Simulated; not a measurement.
# Splitting and covalency of the σ-type e_g levels at the R point in a cubic NaCuBr₃ model cell

In a halide perovskite the copper e_g orbitals point straight at the anions. The energy between the resulting bonding and antibonding levels reflects how strongly metal and anion couple, and the make-up of the antibonding state tells whether a hole there sits on copper or on bromine. Both are sought here for NaCuBr₃ at the zone corner R, together with the response of the hopping to bond length. The first attempt below contains an error, which is found and corrected further on.

The crystal is a hypothetical one: an ideal cubic perovskite cell, relaxed without spin polarisation and not necessarily a known phase.

## Two levels at the zone corner

In the Slater-Koster scheme the copper z² orbital couples to the p orbital along z with $V_{pd\sigma}$, and to those along x and y with $-V_{pd\sigma}/2$. The Bloch sum over the two anions on an axis multiplies each coupling by $2\sin(ka/2)$, apart from a phase. At Γ the sines vanish and d and p decouple. At R each sine is one, and the squared coupling is

$$4V_{pd\sigma}^2\left(1+\tfrac14+\tfrac14\right)=6V_{pd\sigma}^2 .$$

The three bond-directed p Bloch states are themselves coupled pairwise at R by $-4t_{pp}$. Their fully symmetric combination drops by $8t_{pp}$, while the e_g pair rises by $4t_{pp}$. Only the e_g pair meets the d orbitals, which leaves

$$H=\begin{pmatrix}\varepsilon_d & \sqrt6\,|V_{pd\sigma}|\\ \sqrt6\,|V_{pd\sigma}| & \varepsilon_p'\end{pmatrix},\qquad \varepsilon_p'=\varepsilon_{p\sigma}+4t_{pp}.$$

The approximation is that d-d hopping, p-p hopping between parallel bonds and p-d hopping beyond the nearest anions are dropped. Hopping from a bond-directed p orbital to a transverse one on a neighbouring anion is left out as well. It is not small, but by symmetry it cannot act on the e_g levels at Γ or R; it does shift bromine p levels at Γ. The parameters come from projecting the computed bands onto localised orbitals, and energies count from the Fermi level.

| quantity | symbol | value | unit | origin |
| --- | --- | --- | --- | --- |
| metal-anion distance | $d$ | 2.506 | Å | from the cell |
| on-site level of the e_g orbitals, from the Fermi level | $\varepsilon_d$ | −2.397 | eV | computed [1] |
| on-site level of the anion p orbital along the bond | $\varepsilon_{p\sigma}$ | −3.307 | eV | computed [1] |
| size of the hopping z² to p_z along z | $∣V_{pd\sigma}∣$ | 0.8583 | eV | computed [1] |
| size of the hopping t₂g to p across the bond | $∣V_{pd\pi}∣$ | 0.3890 | eV | computed [1] |
| size of the hopping between bond-directed p orbitals of neighbouring anions | $t_{pp}$ | 0.4897 | eV | computed [1] |

[1] Computed: unnamed code, constrained RPA on PBEsol, plane waves, PAW.

## First attempt

The p combination lies at

$$\varepsilon_p'=-3.307+4\times0.4897=-1.348\ \text{eV}.$$

Half the difference of the levels is

$$\delta=\frac{\varepsilon_d-\varepsilon_p'}{2}=\frac{-2.397+1.348}{2}=-0.5245\ \text{eV}.$$

On site, d lies above the bond-directed p orbital, but at R the dispersion has carried the p combination past the d level.

Coupled levels repel. In second order the upper one rises by the squared coupling divided by the level difference $2|\delta|$:

$$E_+=\frac{\varepsilon_d+\varepsilon_p'}{2}+|\delta|+\frac{3V_{pd\sigma}^2}{|\delta|}$$

$$E_+=\frac{-2.397-1.348}{2}+0.5245+\frac{3\times0.8583^2}{0.5245}=2.866\ \text{eV}.$$

## A shift that is too large

This places the antibonding level $2.866+1.348=4.214$ eV above $\varepsilon_p'$. A normalised state with real amplitudes $c_d$ and $c_p$ has the energy

$$E=c_d^2\varepsilon_d+c_p^2\varepsilon_p'+2c_dc_p\sqrt6\,|V_{pd\sigma}| .$$

The first two terms together cannot exceed the upper level, and $2c_dc_p$ cannot exceed one. The shift is therefore at most $\sqrt6\,|V_{pd\sigma}|$, about 2.1 eV, and the value found is twice that.

The fault is the use of perturbation theory. It needs a coupling small against the level difference, but here the difference is only about 1 eV. The 2×2 problem has to be solved exactly:

$$E_\pm=\frac{\varepsilon_d+\varepsilon_p'}{2}\pm\rho,\qquad \rho=\sqrt{\delta^2+6V_{pd\sigma}^2}.$$

For $|\delta|\gg\sqrt6\,|V_{pd\sigma}|$ the root expands into the formula used before.

## The corrected levels

$$\rho=\sqrt{(-0.5245)^2+6\times0.8583^2}=2.167\ \text{eV}$$

$$E_+=\frac{-2.397-1.348}{2}+2.167=0.2945\ \text{eV}$$

$$E_-=\frac{-2.397-1.348}{2}-2.167=-4.040\ \text{eV}$$

$$E_+-E_-=2\times2.167=4.334\ \text{eV}$$

The d weight of the antibonding state is

$$w_d=\frac12\left(1+\frac{\delta}{\rho}\right)=\frac12\left(1-\frac{0.5245}{2.167}\right)=0.379 .$$

The state is strongly covalent and more bromine than copper, so a hole in it sits mostly on the anions. The weight belongs to this choice of orbitals and energy window.

At Γ the e_g level stays at $\varepsilon_d$. The antibonding level at R lies above it by

$$E_+-\varepsilon_d=0.2945+2.397=2.691\ \text{eV}.$$

This is the distance between two e_g levels, not the width of a band. In the full calculation several bromine p levels lie above the e_g level at Γ, and the band that reaches the antibonding level at R starts from one of them. Between the two points that band rises by clearly less than the e_g levels are apart.

The ratio of σ to π hopping,

$$\left|\frac{V_{pd\sigma}}{V_{pd\pi}}\right|=\frac{0.8583}{0.3890}=2.21,$$

shows how much more strongly the e_g orbitals are tied to the anions than the t₂g orbitals.

## Bond length

Harrison's muffin-tin-orbital argument lets a d orbital enter the hopping through a factor $r_d^{3/2}$, where $r_d$ is a length belonging to the atom. An energy formed from $\hbar^2/m$, this factor and the bond length $d$ must then vary as

$$V_{pd}\propto\frac{\hbar^2}{m}\,\frac{r_d^{3/2}}{d^{7/2}} .$$

A bond 1 % longer than 2.506 Å weakens the hopping by about 3.5 %. With the other parameters held fixed, the splitting falls by somewhat over 0.1 eV. The single bond length used here does not test the exponent.

## Against the full bands

The reference is the set of PBEsol Kohn-Sham levels from which the parameters were projected. The comparison therefore tests the truncation to near neighbours, not the functional.

| quantity | estimate | reference | unit | estimate less reference |
| --- | --- | --- | --- | --- |
| antibonding e_g level at R, against the Kohn-Sham level solved directly | 0.2945 | 0.7067 (a) | eV | −0.412 |
| bonding e_g level at R | −4.040 | −4.077 (a) | eV | +0.037 |
| splitting | 4.334 | 4.783 (a) | eV | −0.45 (−9.4 %) |
| antibonding level at R less the e_g level at Γ | 2.691 | 3.055 (a) | eV | −0.364 (−11.9 %) |

(a) Full calculation, as in [1].

The splitting comes out 9.4 % too small, yet the bonding level is almost right. That close hit is a cancellation. The sum of the two levels equals $\varepsilon_d+\varepsilon_p'$ whatever the coupling, and the misses of −0.412 and +0.037 eV add up to about −0.38 eV. The centre of the pair is thus about 0.19 eV too low, while half the splitting is about 0.22 eV too small. The errors oppose each other in the bonding level and add in the antibonding one.

The level at Γ helps to separate the causes. The antibonding level misses by −0.412 eV and its distance from the Γ level by −0.364 eV, so the reference level at Γ lies only about 0.05 eV above $\varepsilon_d$. Since d and p do not mix there, this is the whole effect of d-d hopping at Γ. If nearest copper neighbours dominate it, it has the same size and opposite sign at R. Most of the missing sum, roughly 0.4 eV, must then belong to the p level, raised by the omitted p-p hopping. The full calculation bears this out: its hoppings between parallel bonds raise the p level at R by several tenths of an electronvolt.

The antibonding state is about six tenths p, so this accounts for some 0.25 eV of its miss. It would also lift the bonding level, which the reference does not show. The remainder argues for p-d hopping beyond the nearest anions, strengthening the coupling at R by somewhat under a tenth.

For a real crystal the limits lie elsewhere. The parent calculation excludes magnetism, and the cubic cell excludes distortions that could split the e_g pair. Semilocal functionals also tend to place copper d levels too high. Lowering $\varepsilon_d$ by half an electronvolt would reduce the d weight by about 0.05 and widen the splitting by about 0.15 eV.

## The next calculation

The next step is to keep the longer-range hoppings of the same projection in the 2×2 matrix. With all of them kept, both levels return to the reference by construction, so the energies would test nothing new. What is gained is the share of each hopping in the miss and a better value of the covalency. The d weight of the antibonding state should fall a little, because the rise of the p level outweighs the stronger coupling.

Wall times in the study that this comes from, which may hold more runs than are used here (PBEsol, NaCuBr3, 5 atoms, cutoff 420 eV), all on 4 threads of AMD EPYC 9R45 (Zen 5), shared host:

| run | k-mesh | screening k-mesh | wall time |
| --- | --- | --- | --- |
| cell relaxation | 4×4×4 | – | 2.9 s |
| SCF and constrained RPA | 6×6×6 | 4×4×4 | 2.8 min |
